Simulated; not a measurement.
# Cs on Au(100): change of the work function

Aim: the work function of Au(100) at several coverages of Cs (bridge site), and the dipole that each adsorbate carries.

Method: plane-wave DFT, PBE, built-in PAW, in the first sound run; inputs show where later runs differ.

### Step 1. Starting point

The cell holds 4 atoms: 4 Au. Its edges and angles: a = 2.885 Å, b = 2.885 Å, c = 24.120 Å, α = 90.0°, β = 90.0°, γ = 90.0°. Vacuum lies along c.

### Step 2. The clean slab

The bare slab comes first, as the zero from which every change is counted. The two lowest layers are held at bulk places and the upper ones relax. The dipole correction removes the false field that a one-sided slab makes across the periodic vacuum, so each face gets a flat vacuum level of its own.

Input file input.yaml:

```yaml
crystal:
  lattice:
    - [2.8849956672, 0.0, 0.0]
    - [0.0, 2.8849956672, 0.0]
    - [0.0, 0.0, 24.12]
  atoms:
    - { symbol: Au, position: [0.5, 0.5, 0.3731343284] }
    - { symbol: Au, position: [0.0, 0.0, 0.4577114428] }
    - { symbol: Au, position: [0.5, 0.5, 0.5422885572] }
    - { symbol: Au, position: [0.0, 0.0, 0.6268656716] }
kpoints:
  mp_grid: { grid: [10, 10, 1] }
hamiltonian:
  xc: pbe
scf:
  occupations: { method: fermi_dirac, width: 0.1 }
  convergence: { dr2_threshold: 1.0e-08 }
efield:
  axis: 3
  dipole_correction: true
  ramp_position: 0.97
  ramp_width: 0.06
relax:
  f_tol: 0.02
  max_steps: 60
  constraints: [{ sites: [0, 1] }]
output:
  write_potential: true
  write_density: true
  volumetric_format: npy
```

On the command line:

```sh
> dft run input.yaml --threads 4 --pin off --max-ram 12288MiB --backend cpu --events-out ev --progress --plain --runs-dir out
```

Numbers of over 12 decimals in the logs are rounded to 6 here.

The log of the run:

```text
Engine: dft, aarch64-unknown-linux-gnu
Pseudopotentials: kind: paw
Pseudopotential: Au, paw, valence charge 19, recommended cutoff 420 eV (normal), Au.paw
Functional definition: PBE
  parameter kappa = 0.804
  parameter beta = 0.066725
  exchange = pbe_x(kappa = kappa, mu = beta*pi^2/3)
  correlation = pbe_c(beta = beta)
Crystal: 4 atoms, lattice volume = 200.756 Å³
Basis set: ecut = 420 eV, 3901 PW (Γ), exchange–correlation on 40×40×324 points (8 copies of the dense FFT grid, shifted against one another)
Bands: 46, of which v1, the nominal top of the filled ones, is band 38 counted from 1 (37 counted from 0)
Symmetry: 8 space group operations
k-points: 21 of 100
Non-local potential: Au, projectors of the file, l = 0: 3, l = 1: 2, l = 2: 2, l = 3: 1
PAW form: soft (Blöchl's): semilocal exchange-correlation on the pseudo side does not see the compensation charge
PAW one-centre angular grid: Au, 590 points (default); XC on 64 Gauss nodes
Initial density: superposition of atomic densities (neutral atoms: chi_scale 0, normalization atom), corrected by the library's trained network
Initial wavefunctions: pseudopotential atomic-orbital guess
Functional: x = pbe(κ = 0.804, μ = 0.219515), c = pbe(β = 0.066725)
SCF iter   1: F=—  HF=-52596.391833 eV  |F-HF|=—  |Δ(HF+E_count)|=         —  Δρ=3.01e-3  dr2=2.11e-1  ethr=1.77e-3  p=0.000 e·Å  D=2.95e-13 V/Å  ΔV_dip=-0.00 eV  dr2_dipole=3.71e-8  V_vac-E_F(+/−)=4.70/4.70 eV  ⟨swp⟩=8.4  Hψ=4287  notcnv=0  defer=5
efield: sawtooth ramp at fractional position 0.9700 (set: `efield.ramp_position`, or a place that a band, a saddle search or an elastic batch's reference lends), width 0.0600; the density the first Hamiltonian is built on has a dipole p = 0.000 e·Å; the dipole correction subtracts the counter field D = 2.95e-13 V/Å, which shifts the + side's vacuum level by -0.00 eV against the − side's; the planar-averaged density in the ramp window peaks in size at 5.1e-6 e/Å³
preconditioner: auto → LDOS  [metal: Δε(μ)=0.207 eV  Ē_g=8.805 eV  σ=0.100 eV  W_gap=0.47  n_scr=44 (ndim 8)  ℏωp=17.4 eV  f_vac=0.605  D(μ)=1.37/eV (n_scr^D=8)  β→1.0]
SCF iter   2: F=—  HF=-52596.386546 eV  |F-HF|=—  |Δ(HF+E_count)|=   5.29e-3  Δρ=2.09e-3  dr2=3.57e-2  ethr=2.78e-4  p=-0.000 e·Å  D=-1.45e-5 V/Å  ΔV_dip=0.00 eV  dr2_dipole=5.88e-8  V_vac-E_F(+/−)=5.09/5.09 eV  ⟨swp⟩=2.2  Hψ=1577  notcnv=0  defer=32
SCF iter   3: F=—  HF=-52596.382408 eV  |F-HF|=—  |Δ(HF+E_count)|=   4.14e-3  Δρ=5.81e-4  dr2=1.22e-3  ethr=4.69e-5  p=-0.000 e·Å  D=-6.77e-6 V/Å  ΔV_dip=0.00 eV  dr2_dipole=5.94e-9  V_vac-E_F(+/−)=5.01/5.01 eV  ⟨swp⟩=2.0  Hψ=1391  notcnv=0  defer=32
SCF iter   4: F=—  HF=-52596.382339 eV  |F-HF|=—  |Δ(HF+E_count)|=   6.92e-5  Δρ=1.90e-4  dr2=1.25e-4  ethr=1.61e-6  p=-0.000 e·Å  D=-3.69e-6 V/Å  ΔV_dip=0.00 eV  dr2_dipole=1.11e-9  V_vac-E_F(+/−)=5.03/5.03 eV  ⟨swp⟩=3.0  Hψ=1942  notcnv=0  defer=32
SCF iter   5: F=—  HF=-52596.382329 eV  |F-HF|=—  |Δ(HF+E_count)|=   9.88e-6  Δρ=4.07e-5  dr2=4.53e-6  ethr=1.65e-7  p=-0.000 e·Å  D=-1.01e-6 V/Å  ΔV_dip=0.00 eV  dr2_dipole=3.23e-10  V_vac-E_F(+/−)=5.03/5.03 eV  ⟨swp⟩=2.1  Hψ=1444  notcnv=0  defer=32
SCF iter   6: F=—  HF=-52596.382319 eV  |F-HF|=—  |Δ(HF+E_count)|=   1.03e-5  Δρ=1.72e-5  dr2=8.50e-7  ethr=5.96e-9  p=-0.000 e·Å  D=-2.74e-7 V/Å  ΔV_dip=0.00 eV  dr2_dipole=7.27e-11  V_vac-E_F(+/−)=5.04/5.04 eV  ⟨swp⟩=3.2  Hψ=1970  notcnv=0  defer=30
SCF iter   7: F=—  HF=-52596.382319 eV  |F-HF|=—  |Δ(HF+E_count)|=   1.41e-7  Δρ=4.93e-6  dr2=3.68e-8  ethr=1.12e-9  p=-0.000 e·Å  D=-7.11e-9 V/Å  ΔV_dip=0.00 eV  dr2_dipole=9.13e-12  V_vac-E_F(+/−)=5.04/5.04 eV  ⟨swp⟩=2.0  Hψ=1396  notcnv=0  defer=30
SCF iter   8: F=-52596.382319 eV  HF=-52596.382319 eV  |F-HF|=1.82e-8  |Δ(HF+E_count)|=   6.31e-8  Δρ=1.29e-6  dr2=4.11e-9  ethr=1.32e-11  p=0.000 e·Å  D=6.15e-8 V/Å  ΔV_dip=-0.00 eV  dr2_dipole=1.74e-13  V_vac-E_F(+/−)=5.04/5.04 eV  ⟨swp⟩=10.1  Hψ=6765  notcnv=0
SCF 1 converged in 8 iterations: F = -52596.382319 eV  dr2 = 4.11e-9
  greatest PAW one-centre occupation: 1.000 electrons in one spin orbital (limit 2), on the Au atom at site 2 (counted from 0), in its partial waves of l = 0
relax step   1: F+E_penalty+E_count = -52596.38231929 eV  Δ(F+E_penalty+E_count) = +0.000e0 eV  max|allowed force component| = 3.398e-1 eV/Å  Δτ_max = 0.0000 Å  (8 SCF iters, accepted)
Initial density: handed on by an earlier stage of this run
Initial wavefunctions: those handed on with the density
iter 1 solved again at ethr=8.47e-5 eV; its pass at ethr=3.10e-3 eV (dr2=6.44e-2 eV) is discarded
SCF iter   1: F=—  HF=-52596.435965 eV  |F-HF|=—  |Δ(HF+E_count)|=         —  Δρ=5.45e-3  dr2=6.17e-2  ethr=8.47e-5  p=0.000 e·Å  D=2.48e-6 V/Å  ΔV_dip=-0.00 eV  dr2_dipole=3.62e-4  V_vac-E_F(+/−)=5.06/5.06 eV  ⟨swp⟩=1.9  Hψ=4163  notcnv=0  defer=29
efield: sawtooth ramp at fractional position 0.9700 (set: `efield.ramp_position`, or a place that a band, a saddle search or an elastic batch's reference lends), width 0.0600; the density the first Hamiltonian is built on has a dipole p = 0.000 e·Å; the dipole correction subtracts the counter field D = 2.48e-6 V/Å, which shifts the + side's vacuum level by -0.00 eV against the − side's; the planar-averaged density in the ramp window peaks in size at 7.0e-6 e/Å³
preconditioner: auto → LDOS  [metal: Δε(μ)=0.121 eV  Ē_g=8.793 eV  σ=0.100 eV  W_gap=0.29  n_scr=44 (ndim 8)  ℏωp=17.4 eV  f_vac=0.598  D(μ)=1.50/eV (n_scr^D=8)  β→1.0]
SCF iter   2: F=—  HF=-52596.437868 eV  |F-HF|=—  |Δ(HF+E_count)|=   1.90e-3  Δρ=3.97e-3  dr2=8.39e-2  ethr=8.12e-5  p=0.005 e·Å  D=4.64e-3 V/Å  ΔV_dip=-0.11 eV  dr2_dipole=1.00e-2  V_vac-E_F(+/−)=4.93/5.04 eV  ⟨swp⟩=2.1  Hψ=1696  notcnv=0  defer=29
SCF iter   3: F=—  HF=-52596.420283 eV  |F-HF|=—  |Δ(HF+E_count)|=   1.76e-2  Δρ=7.29e-4  dr2=2.04e-3  ethr=8.12e-5  p=-0.001 e·Å  D=-8.39e-4 V/Å  ΔV_dip=0.02 eV  dr2_dipole=3.80e-4  V_vac-E_F(+/−)=5.07/5.05 eV  ⟨swp⟩=2.0  Hψ=1587  notcnv=0  defer=29
SCF iter   4: F=—  HF=-52596.420175 eV  |F-HF|=—  |Δ(HF+E_count)|=   1.08e-4  Δρ=3.54e-4  dr2=5.55e-4  ethr=2.68e-6  p=-0.001 e·Å  D=-9.16e-4 V/Å  ΔV_dip=0.02 eV  dr2_dipole=7.86e-5  V_vac-E_F(+/−)=5.07/5.05 eV  ⟨swp⟩=2.4  Hψ=1633  notcnv=0  defer=29
SCF iter   5: F=—  HF=-52596.420064 eV  |F-HF|=—  |Δ(HF+E_count)|=   1.11e-4  Δρ=5.56e-5  dr2=1.68e-5  ethr=7.30e-7  p=-0.002 e·Å  D=-1.71e-3 V/Å  ΔV_dip=0.04 eV  dr2_dipole=2.58e-6  V_vac-E_F(+/−)=5.09/5.05 eV  ⟨swp⟩=2.0  Hψ=1445  notcnv=0  defer=29
SCF iter   6: F=—  HF=-52596.420032 eV  |F-HF|=—  |Δ(HF+E_count)|=   3.12e-5  Δρ=2.10e-5  dr2=1.29e-6  ethr=2.22e-8  p=-0.002 e·Å  D=-1.76e-3 V/Å  ΔV_dip=0.04 eV  dr2_dipole=3.39e-7  V_vac-E_F(+/−)=5.09/5.05 eV  ⟨swp⟩=3.1  Hψ=1714  notcnv=0  defer=29
SCF iter   7: F=—  HF=-52596.420033 eV  |F-HF|=—  |Δ(HF+E_count)|=   1.18e-6  Δρ=4.88e-6  dr2=3.69e-8  ethr=1.70e-9  p=-0.002 e·Å  D=-1.81e-3 V/Å  ΔV_dip=0.04 eV  dr2_dipole=2.46e-9  V_vac-E_F(+/−)=5.09/5.05 eV  ⟨swp⟩=2.0  Hψ=1400  notcnv=0  defer=32
SCF iter   8: F=-52596.420034 eV  HF=-52596.420034 eV  |F-HF|=9.87e-9  |Δ(HF+E_count)|=   8.70e-8  Δρ=1.41e-6  dr2=3.66e-9  ethr=1.32e-11  p=-0.002 e·Å  D=-1.82e-3 V/Å  ΔV_dip=0.04 eV  dr2_dipole=6.98e-11  V_vac-E_F(+/−)=5.09/5.05 eV  ⟨swp⟩=10.4  Hψ=6848  notcnv=0
SCF 2 converged in 8 iterations: F = -52596.420034 eV  dr2 = 3.66e-9
relax step   2: F+E_penalty+E_count = -52596.42003359 eV  Δ(F+E_penalty+E_count) = -3.771e-2 eV  max|allowed force component| = 3.102e-2 eV/Å  Δτ_max = 0.1954 Å  (8 SCF iters, accepted)
SCF iter   1: F=—  HF=-52596.420140 eV  |F-HF|=—  |Δ(HF+E_count)|=         —  Δρ=1.43e-4  dr2=6.86e-5  ethr=5.75e-7  p=-0.002 e·Å  D=-1.82e-3 V/Å  ΔV_dip=0.04 eV  dr2_dipole=9.22e-6  V_vac-E_F(+/−)=5.09/5.05 eV  ⟨swp⟩=3.0  Hψ=2210  notcnv=0  defer=30
efield: sawtooth ramp at fractional position 0.9700 (set: `efield.ramp_position`, or a place that a band, a saddle search or an elastic batch's reference lends), width 0.0600; the density the first Hamiltonian is built on has a dipole p = -0.002 e·Å; the dipole correction subtracts the counter field D = -1.82e-3 V/Å, which shifts the + side's vacuum level by +0.04 eV against the − side's; the planar-averaged density in the ramp window peaks in size at 6.2e-6 e/Å³
preconditioner: auto → LDOS  [metal: Δε(μ)=0.120 eV  Ē_g=8.793 eV  σ=0.100 eV  W_gap=0.29  n_scr=44 (ndim 8)  ℏωp=17.4 eV  f_vac=0.598  D(μ)=1.50/eV (n_scr^D=8)  β→1.0]
SCF iter   2: F=—  HF=-52596.420123 eV  |F-HF|=—  |Δ(HF+E_count)|=   1.72e-5  Δρ=9.97e-5  dr2=4.65e-5  ethr=9.03e-8  p=-0.002 e·Å  D=-1.98e-3 V/Å  ΔV_dip=0.05 eV  dr2_dipole=4.55e-6  V_vac-E_F(+/−)=5.09/5.05 eV  ⟨swp⟩=2.1  Hψ=1776  notcnv=0  defer=30
SCF iter   3: F=—  HF=-52596.420117 eV  |F-HF|=—  |Δ(HF+E_count)|=   6.23e-6  Δρ=2.15e-5  dr2=9.19e-7  ethr=6.12e-8  p=-0.002 e·Å  D=-1.88e-3 V/Å  ΔV_dip=0.05 eV  dr2_dipole=2.64e-9  V_vac-E_F(+/−)=5.09/5.05 eV  ⟨swp⟩=2.0  Hψ=1396  notcnv=0  defer=30
SCF iter   4: F=—  HF=-52596.420109 eV  |F-HF|=—  |Δ(HF+E_count)|=   7.56e-6  Δρ=5.58e-6  dr2=6.64e-8  ethr=1.21e-9  p=-0.002 e·Å  D=-1.89e-3 V/Å  ΔV_dip=0.05 eV  dr2_dipole=4.02e-10  V_vac-E_F(+/−)=5.09/5.05 eV  ⟨swp⟩=3.0  Hψ=1851  notcnv=0  defer=30
SCF iter   5: F=-52596.420109 eV  HF=-52596.420109 eV  |F-HF|=7.28e-12  |Δ(HF+E_count)|=   1.31e-8  Δρ=1.37e-6  dr2=6.29e-9  ethr=1.32e-11  p=-0.002 e·Å  D=-1.88e-3 V/Å  ΔV_dip=0.05 eV  dr2_dipole=5.85e-10  V_vac-E_F(+/−)=5.09/5.05 eV  ⟨swp⟩=10.0  Hψ=6687  notcnv=0
SCF 3 converged in 5 iterations: F = -52596.420109 eV  dr2 = 6.29e-9
relax step   3: F+E_penalty+E_count = -52596.42010929 eV  Δ(F+E_penalty+E_count) = -7.570e-5 eV  max|allowed force component| = 4.180e-3 eV/Å  Δτ_max = 0.0054 Å  (5 SCF iters, accepted)
NSCF: frozen V_eff on 21 k-points
the band table was solved once a step of the walk had ended and its energy, with any forces and stress, was formed, with the checks that follow a solve (5338 applications of the Hamiltonian). They found nothing against the state; the energy, forces and stress were not computed again (output.eigenvalues in the input reference)
WARN: The output density's exchange-correlation potential varies sharply where the density is thin. Do not read a vacuum level from v_tot or v_xc, or from such a field of the output density. On a cell that repeats whose density bears no net charge and no dipole along the vacuum's axis use v_es (v_loc + v_h of the components); under efield.dipole_correction with no amplitude use v_es + v_field, which holds any externa [...]
SCF converged after 5 iterations
Free energy (F): -52596.420109 eV
Harris-Foulkes:  -52596.420109 eV  (|F-HF|=7.28e-12)
Internal energy: -52596.372692 eV  (E = F + TS)
E sigma→0 (E₀):  -52596.396400 eV
Entropy (-TS):   -0.047418 eV (-11.854 meV/atom)
Fermi energy:    3.627991 eV
Dipole field:    D = -0.001852 V/Å  (p = -0.002054 e·Å, saw-weighted, corrected)
Work function:   Φ+ = 5.0905 eV   Φ− = 5.0459 eV
Levels:          The Fermi level and band energies are counted from a zero that moves with the ramp; work functions are not
--- Per-component energies (eV) ---
  E_band       = -2092.574933
  E_kinetic    = 2416.931505
  E_local      = -116227.909953  (includes V_loc(G=0)·N_el)
  E_nonlocal   = 297.917602
  E_hartree    = 56982.722230
  E_xc         = -909.295827
  E_vxc        = -1097.002378  (∫ρ·V_xc dr)
  E_paw        = -38827.751313  (= ΣΔE_a)
  E_vpaw       = -1447.957865  (= ΣTr[D̂ρ^β])
  E_aug_tail   = 0.005771  (compensation charges beyond the density's cutoff)
  E_efield     = 0.000002  (sawtooth field / dipole correction)
  E_vefield    = 0.010616  (∫n·V_field dr)
  E_ewald      = 43671.007291
  E_smearing   = -0.047418  (= −TS)
  E_closure    = -0.000000  (closes the sum)
  Σ components = -52596.420109   (vs F -52596.420109, Δ=0.00e0)
--- Forces (eV/Å), atoms counted from 1 ---
  atom   1  Au    -0.00000000     0.00000000    -0.33440998
  atom   2  Au     0.00000000     0.00000000     0.33592109
  atom   3  Au    -0.00000000    -0.00000000    -0.00418005
  atom   4  Au     0.00000000     0.00000000     0.00270843
  max |Σ_I F_I| component: 3.95e-5 eV/Å
--- Band table (eV; the first three rows and the last of 21) ---
  k-point 0: bands = [... 34 lower, 1.2703, 1.6682, 1.7591, 1.8259, 1.8259, 3.0709, 4.8215, 8.4417, ... 4 higher]
  k-point 1: bands = [... 34 lower, 1.4471, 1.5201, 1.6488, 1.6665, 1.8696, 3.4763, 5.3920, 8.5893, ... 4 higher]
  k-point 2: bands = [... 34 lower, 1.2997, 1.3405, 1.6430, 1.8266, 2.0000, 4.3013, 6.6246, 8.9317, ... 4 higher]
  k-point 20: bands = [... 34 lower, 2.4603, 2.5465, 5.9560, 5.9560, 8.1511, 8.1511, 8.8238, 8.8336, ... 4 higher]
--- Relaxed structure (3 steps of the walk, 3 accepted, 0 SCFs on fresh bases) ---
  F+E_penalty+E_count = -52596.42010929 eV   max|allowed force component| = 4.180e-3 eV/Å
  atoms:
    - { symbol: Au, position: [0.5, 0.5, 0.373134] }
    - { symbol: Au, position: [0.0, 0.0, 0.457711] }
    - { symbol: Au, position: [0.5, 0.5, 0.546806] }
    - { symbol: Au, position: [1.2975456701632398e-17, 0, 0.634854] }
```

Wall time 14 s (4 threads of Arm Neoverse V1, shared host); peak memory 0.54 GiB.

The steps of the relaxation:

```
step  energy less that of the first step (eV)  largest force component (eV/Å)
   1                                   0.0000                          0.3398
   2                                  -0.0377                          0.0310
   3                                  -0.0378                          0.0042
```

Forces are held to the 8 operations that the run works with; a distortion that breaks them can't arise in this run.

The atoms that moved most (Å):

```
atom     dx     dy     dz  length
 Au4  0.000  0.000  0.193   0.193
 Au3  0.000  0.000  0.109   0.109
```

This step gave:

```
energy at zero smearing        : -52596.3964 eV
work function, upper face      : 5.091 eV
work function, lower face      : 5.046 eV
dipole along the normal        : -0.002054 e·Å
step between the vacuum levels : 0.04467 eV
```

Running mean over 2.04 Å of the planar mean; the ramp of the sawtooth is left out. Table of electron's electrostatic potential energy less the Fermi level by z:

```
z (Å)  electron's electrostatic potential energy less the Fermi level (eV)
  3.0                                                                 5.05
  3.5                                                                 5.05
  4.0                                                                 5.05
  4.5                                                                 5.04
  5.0                                                                 5.04
  5.5                                                                 5.04
  6.0                                                                 5.00
  6.5                                                                 4.88
  7.0                                                                 4.39
  7.5                                                                 2.23
  8.0                                                                -2.01
  8.5                                                                -6.14
  9.0                                                                -8.01
  9.5                                                                -8.43
 10.0                                                                -8.56
 10.5                                                                -8.64
 11.0                                                                -8.60
 11.5                                                                -8.15
 12.0                                                                -7.75
 12.5                                                                -7.88
 13.0                                                                -8.38
 13.5                                                                -8.29
 14.0                                                                -7.86
 14.5                                                                -7.76
 15.0                                                                -7.95
 15.5                                                                -7.48
 16.0                                                                -4.69
 16.5                                                               -0.241
 17.0                                                                 3.41
 17.5                                                                 4.70
 18.0                                                                 5.00
 18.5                                                                 5.07
 19.0                                                                 5.08
 19.5                                                                 5.09
 20.0                                                                 5.09
 20.5                                                                 5.09
 21.0                                                                 5.09
```

The relaxation took 3 steps and lowered the energy by 0.038 eV; the largest force on the free atoms ends at 0.0042 eV/Å.

The work function of the upper face is 5.09 eV.

[end of part 1 of 6]

[Logs are printed without paths, hosts, clocks, repeated set-up lines and the standing remarks that a program may print on its own settings, such as how far it seeks lower states.]

[Hosts, paths, dates, database ids (printed as entryN), source tags and the programs' standing remarks are cut or masked in the printed files.]

[Maps of the electrostatic potential energy from the program leave out the sawtooth potential of an applied field or a dipole correction, so their vacuum need not be flat; planar profiles and work functions include it.]
